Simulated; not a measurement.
## What other settings do to the phonons of BeC2 (built on the sites of a database entry of BaC2)

Wanted: the effect of changed and faulty phonon settings on BeC2 (built on the sites of a database entry of BaC2).

Program: an electronic-structure code. Level of theory: DFT PBE+D4, scalar-relativistic, plane waves, PAW. Results are calculated unless marked as measured.

This is a report of a sequence of runs, with most program output left out.

The structure was built from a prototype and need not be the compound's stable phase.

## 1. Set-up

It takes space group I4/mmm (No. 139, tetragonal). Conventional cell: a = 3.659 Å, b = 3.659 Å, c = 4.640 Å, α = 90.00°, β = 90.00°, γ = 90.00°. Nearest to Be lie 2 C at 1.70 Å. Nearest to C lie 1 C at 1.25 Å and 1 Be at 1.70 Å. Farther neighbours are not listed.

## 2. Zone-centre response

The cell comes from relaxations at this level that are not shown. The zone centre comes first: it holds the modes that light can see, as far as symmetry allows. The response to a homogeneous field gives the Born charges and the dielectric tensor, and its change with displacement the Raman tensors.

The input, input.yaml:

```yaml
crystal:
  lattice:
    - [-1.8293136088, 1.8293136088, 2.3198747691]
    - [1.8293136088, -1.8293136088, 2.3198747691]
    - [1.8293136088, 1.8293136088, -2.3198747691]
  atoms:
    - { symbol: Be, position: [0.0, 0.0, 0.0] }
    - { symbol: C, position: [0.634445879, 0.634445879, 0.0] }
    - { symbol: C, position: [0.365554121, 0.365554121, 0.0] }
kpoints:
  mp_grid: { grid: [12, 12, 12] }
hamiltonian:
  xc: pbe
  dispersion: d4
scf:
  occupations: { method: fixed }
output:
  eigenvalues: true
phonons:
  method: dfpt
  dielectric: true
  rigid_motions: translations
  raman: true
```

Command:

```sh
> dft run input.yaml --threads 4 --pin off --max-ram 7168MiB --backend cpu --events-out ev --progress --plain --runs-dir out
```

It took 67 s on 4 threads of Arm Neoverse V1, shared host; peak memory 0.87 GiB.

This step gave:

* gap on the k-mesh: 2.400 eV
* volume per atom: 10.35 Å³
* sum-rule residual before enforcement: 3.65e-4 eV/Å²
* miss of the charge sum rule: 0.005938 e
* estimated error of the dielectric tensor: 0.03373
* estimated error of the Born charges: 0.01943 e
* point group: 4/mmm
* highest optical mode at the zone centre (no LO-TO term): 1979 cm⁻¹
* lowest optical zone-centre mode: -389.6 cm⁻¹
* mean high-frequency dielectric constant: 6.305
* largest Born charge (third of the trace): 2.418 e
* top of the zone-centre spectrum with the field: 1979 cm⁻¹

Without the LO-TO term. Patterns of degenerate modes are one choice out of their space. The modes at Γ (shares of kinetic energy by element, %) (negative means imaginary):

```csv
mode,frequency (cm⁻¹),symmetry,Be %,C %
1,-389.6,Eu,73,27
2,-389.6,Eu,73,27
3,0.0,acoustic,27,73
4,0.0,acoustic,27,73
5,0.0,acoustic,27,73
6,429.4,Eg,0,100
7,429.4,Eg,0,100
8,1098.1,A2u,73,27
9,1979.4,A1g,0,100
```

Displacements in mode 1 (-389.6 cm⁻¹), the largest set to 1:
```
Be1  0.00  1.00  0.00
C2   0.00 -0.38  0.00
C3   0.00 -0.38  0.00
```

Displacements in mode 7 (429.4 cm⁻¹), the largest set to 1:
```
Be1  0.00  0.00  0.00
C2  -0.03  1.00  0.00
C3   0.03 -1.00  0.00
```

Before it was imposed, the acoustic sum rule was missed by 3.7e-4 eV/Å² and the charge sum rule by 0.0059 e. Small misses are needed for a sound result but don't prove that mesh and cutoff are converged. The lowest optical mode is imaginary, 389.6i cm⁻¹, so the energy falls along it.

## 3. The dispersion

Stability and thermal properties need the whole zone. Linear response on a 4×4×4 q mesh gives force constants as far as a supercell of that size would, and the tensors from the zone-centre run are typed in so that the long-range dipole term is interpolated apart.

input.yaml, the sections that differ from step 2:

```yaml
phonons:
  method: dfpt
  qmesh: [4, 4, 4]
  temperatures: { t_max: 1000, t_step: 50 }
  qpath:
    path:
      - [[0.0, 0.0, 0.0], [0.0, 0.0, 0.5], [0.25, 0.25, 0.25], [0.0, 0.5, 0.0], [0.0, 0.0, 0.0], [0.5, 0.5, -0.5], [0.40544876, 0.59455124, -0.40544876]]
      - [[-0.40544876, 0.40544876, 0.40544876], [0.0, 0.0, 0.0]]
      - [[0.0, 0.0, 0.5], [-0.31089752, 0.31089752, 0.5]]
      - [[0.5, 0.5, -0.31089752], [0.5, 0.5, -0.5]]
    npoints: 10
  non_analytic_term:
    high_frequency_dielectric_tensor: [[5.822, 0.0, 0.0], [0.0, 5.822, 0.0], [0.0, 0.0, 7.2717]]
    born_effective_charges:
      - { species: Be, tensor: [[2.671, 0.0, 0.0], [0.0, 2.671, 0.0], [0.0, 0.0, 1.9113]] }
      - { species: C, tensor: [[-1.3355, 0.0, 0.0], [0.0, -1.3355, 0.0], [0.0, 0.0, -0.9557]] }
      - { species: C, tensor: [[-1.3355, 0.0, 0.0], [0.0, -1.3355, 0.0], [0.0, 0.0, -0.9557]] }
    source: "zone-centre run at this cell"
# crystal, kpoints, hamiltonian, scf, output: as in step 2
```

Elapsed: 3.7 min, on 4 threads; peak memory 1.4 GiB; 14 min of CPU time.

Numbers from this step:

- sum-rule residual before enforcement: 5.63e-5 eV/Å²
- lowest frequency on the path: -406.4 cm⁻¹
- highest frequency on the path or at a solved wavevector: 2026 cm⁻¹
- lowest mode on the q mesh (acoustic modes at Γ apart): -406.4 cm⁻¹

Frequencies (cm⁻¹) solved at each irreducible wavevector; negative means imaginary. Frequencies by wavevector, by row:

```csv
q in reciprocal lattice units,star,mode 1,mode 2,mode 3,mode 4,mode 5,mode 6,mode 7,mode 8,mode 9
0 0 0,1,-389.6,-389.6,0,0,0,429.4,429.4,1098,1979
0 0 0.25,4,-394.8,-70.5,96,110.2,367.4,393.8,435.5,1096,1989
0 0 -0.5,2,-406.4,-283.2,134.2,137.7,367.4,399.8,442.2,1093,1997
0 0.25 0,8,-312.4,103.9,126.1,173.8,371.8,420,433.1,1045,2001
0 0.25 0.25,16,-303,-214.5,157,313.6,392.8,412.6,436,1022,2010
0 -0.5 0,4,-261.8,147,209.4,226.6,410.3,422.3,610.8,913.1,2020
0 -0.5 0.25,8,-335.8,-165.3,215.2,222.4,414.2,429.7,609.2,904.6,2021
0.25 0.25 0.25,2,-341.9,-341.9,225.5,225.5,436.9,436.9,606.8,892.7,2022
0.25 0.25 -0.25,2,-338.5,-338.5,204.8,204.8,421.7,421.7,608.6,902.9,2023
0.25 -0.5 -0.5,8,-284.4,-213.2,288.2,300.6,401.9,402,423.6,1013,2019
0.25 -0.25 0.25,4,-242.6,137.9,156,239.4,354.4,399,401.6,1094,1999
0.25 -0.25 -0.5,4,-285.9,-142.7,177,243.6,373.7,380.2,407.2,1092,2007
-0.5 -0.5 -0.5,1,-298.9,-298.9,196,356.4,356.4,380.3,380.3,1089,2016
```

Symmetry leaves 13 wavevectors to solve. The lowest mode among them, the acoustic zeros apart, lies at q = (0, 0, -0.5) and is imaginary, 406.4i cm⁻¹, so the energy falls along it.

## 4. Test: a supercell key

The change under test: a supercell key. Against the base run the input also has no typed dielectric and Born tensors, no q mesh and a cap on SCF iterations.

input.yaml, the sections that differ from step 3:

```yaml
scf:
  occupations: { method: fixed }
  max_iter: 60
phonons:
  method: dfpt
  supercell: [2, 2, 2]
# crystal, kpoints, hamiltonian, output: as in step 3
```

Elapsed: 0.01 s, on 4 threads; peak memory 0.26 GiB.

The input was rejected at the start.

The program's message: “Error: invalid value for `phonons.supercell`: set with method: dfpt — a finite-displacement knob: the key is read under method: fd alone, which displaces atoms in that supercell; dfpt displaces nothin …”

The fault put into the input: a supercell asked of linear response.

## 5. Test: response accuracy high

The change under test: response accuracy high. The key sets when the response loops end. Against the base run the input also has a 2×2×2 q mesh and its own field response in place of the typed tensors.

input.yaml, the sections that differ from step 4:

```yaml
scf:
  occupations: { method: fixed }
phonons:
  method: dfpt
  dielectric: true
  rigid_motions: translations
  qmesh: [2, 2, 2]
  temperatures: { t_max: 1000, t_step: 50 }
  qpath:
    path:
      - [[0.0, 0.0, 0.0], [0.0, 0.0, 0.5], [0.25, 0.25, 0.25], [0.0, 0.5, 0.0], [0.0, 0.0, 0.0], [0.5, 0.5, -0.5], [0.40544876, 0.59455124, -0.40544876]]
      - [[-0.40544876, 0.40544876, 0.40544876], [0.0, 0.0, 0.0]]
      - [[0.0, 0.0, 0.5], [-0.31089752, 0.31089752, 0.5]]
      - [[0.5, 0.5, -0.31089752], [0.5, 0.5, -0.5]]
    npoints: 10
  response_accuracy: high
# crystal, kpoints, hamiltonian, output: as in step 4
```

Wall time 71 s (4 threads); peak memory 0.79 GiB.

Numbers from this step:

```yaml
sum_rule_residual_before_enforcement: 3.69e-4 eV/Å²
miss_of_the_charge_sum_rule: 7.59e-4 e
estimated_error_of_the_dielectric_tensor: 0.02160
estimated_error_of_the_born_charges: 0.009316 e
highest_frequency_on_the_path_or_at_a_solved_wavevector: 2025 cm⁻¹
mean_high_frequency_dielectric_constant: 6.295
```

Frequencies (cm⁻¹) solved at each irreducible wavevector; negative means imaginary. Frequencies by wavevector, by row:

```csv
q in reciprocal lattice units,star,mode 1,mode 2,mode 3,mode 4,mode 5,mode 6,mode 7,mode 8,mode 9
0 0 0,1,-389.6,-389.6,0,0,0,429.4,429.4,1098,1979
0 0 -0.5,2,-406.4,-283.2,134.2,137.7,367.4,399.8,442.2,1093,1997
0 -0.5 0,4,-261.8,147,209.4,226.6,410.3,422.3,610.8,913.1,2020
-0.5 -0.5 -0.5,1,-298.9,-298.9,196,356.4,356.4,380.3,380.3,1089,2016
```

Without the LO-TO term. Patterns of degenerate modes are one choice out of their space. Modes at Γ, with each element's share of the kinetic energy (negative means imaginary):

```csv
mode,frequency (cm⁻¹),symmetry,Be %,C %
1,-389.6,Eu,73,27
2,-389.6,Eu,73,27
3,0.0,acoustic,27,73
4,0.0,acoustic,27,73
5,0.0,acoustic,27,73
6,429.4,Eg,0,100
7,429.4,Eg,0,100
8,1098.1,A2u,73,27
9,1979.4,A1g,0,100
```

With response accuracy high the modes at Γ move by less than 0.1 cm⁻¹.

## 6. Test: listed wavevectors

The change under test: listed wavevectors. Wavevectors can be solved one by one, with no interpolation. Against the base run the input also has no typed dielectric and Born tensors.

input.yaml, the sections that differ from step 5:

```yaml
phonons:
  method: dfpt
  qpoints: [[0.5, 0, 0], [0.5, 0.5, 0], [0.25, 0, 0]]
# crystal, kpoints, hamiltonian, scf, output: as in step 5
```

Run time: 58 s. Hardware: 4 threads; peak memory 0.88 GiB; 3.8 min of CPU time.

This step gave:

```
sum-rule residual before enforcement : 5.63e-5 eV/Å²
```

Frequencies (cm⁻¹) solved at each listed wavevector; negative means imaginary. Points related by symmetry give equal rows. Frequencies by wavevector, by row:

```csv
q in reciprocal lattice units,mode 1,mode 2,mode 3,mode 4,mode 5,mode 6,mode 7,mode 8,mode 9
0.5 0 0,-261.8,147,209.4,226.6,410.3,422.3,610.8,913.1,2020
0.5 0.5 0,-406.4,-283.2,134.2,137.7,367.4,399.8,442.2,1093,1997
0.25 0 0,-312.4,103.9,126.1,173.8,371.8,420,433.1,1045,2001
```

Without the LO-TO term. Patterns of degenerate modes are one choice out of their space. The modes at Γ (shares of kinetic energy by element, %) (negative means imaginary):

```csv
mode,frequency (cm⁻¹),symmetry,Be %,C %
1,-389.6,Eu,73,27
2,-389.6,Eu,73,27
3,0.0,acoustic,27,73
4,0.0,acoustic,27,73
5,0.0,acoustic,27,73
6,429.4,Eg,0,100
7,429.4,Eg,0,100
8,1098.1,A2u,73,27
9,1979.4,A1g,0,100
```

Solved one by one, the lowest modes are -261.8 cm⁻¹ at q = (0.5, 0, 0), -406.4 cm⁻¹ at q = (0.5, 0.5, 0) and -312.4 cm⁻¹ at q = (0.25, 0, 0).

## 7. Results

```json
{
 "highest optical mode at the zone centre (no LO-TO term), base": "1979 cm⁻¹",
 "lowest optical zone-centre mode, base": "-390 cm⁻¹",
 "highest optical mode at the zone centre (no LO-TO term), response accuracy high": "1979 cm⁻¹",
 "lowest optical zone-centre mode, response accuracy high": "-390 cm⁻¹",
 "highest optical mode at the zone centre (no LO-TO term), listed wavevectors": "1979 cm⁻¹",
 "lowest optical zone-centre mode, listed wavevectors": "-390 cm⁻¹"
}
```

With a supercell key the run was refused at the start: a supercell asked of linear response. With response accuracy high the modes at Γ move by less than 0.1 cm⁻¹. Solved one by one, the lowest modes are -261.8 cm⁻¹ at q = (0.5, 0, 0), -406.4 cm⁻¹ at q = (0.5, 0.5, 0) and -312.4 cm⁻¹ at q = (0.25, 0, 0). The base run itself has imaginary modes: it ran to its end, but the structure is not a minimum. The program warns that the interpolation holds no quadrupole term, so branches close to Γ can be off in this crystal. In the phonons the program treats the change of the C6 weights of the dispersion term with coordination only in part. The starting cell was built on a prototype and not taken from a measurement, so the phase need not exist. These are harmonic frequencies at zero temperature: anharmonic shifts, linewidths and thermal expansion are left out.

[Logs are printed without paths, hosts, clocks, repeated set-up lines and the standing remarks that a program may print on its own settings, such as how far it seeks lower states.]

[Hosts, paths, dates, database ids (printed as entryN), source tags and the programs' standing remarks are cut or masked in the printed files.]
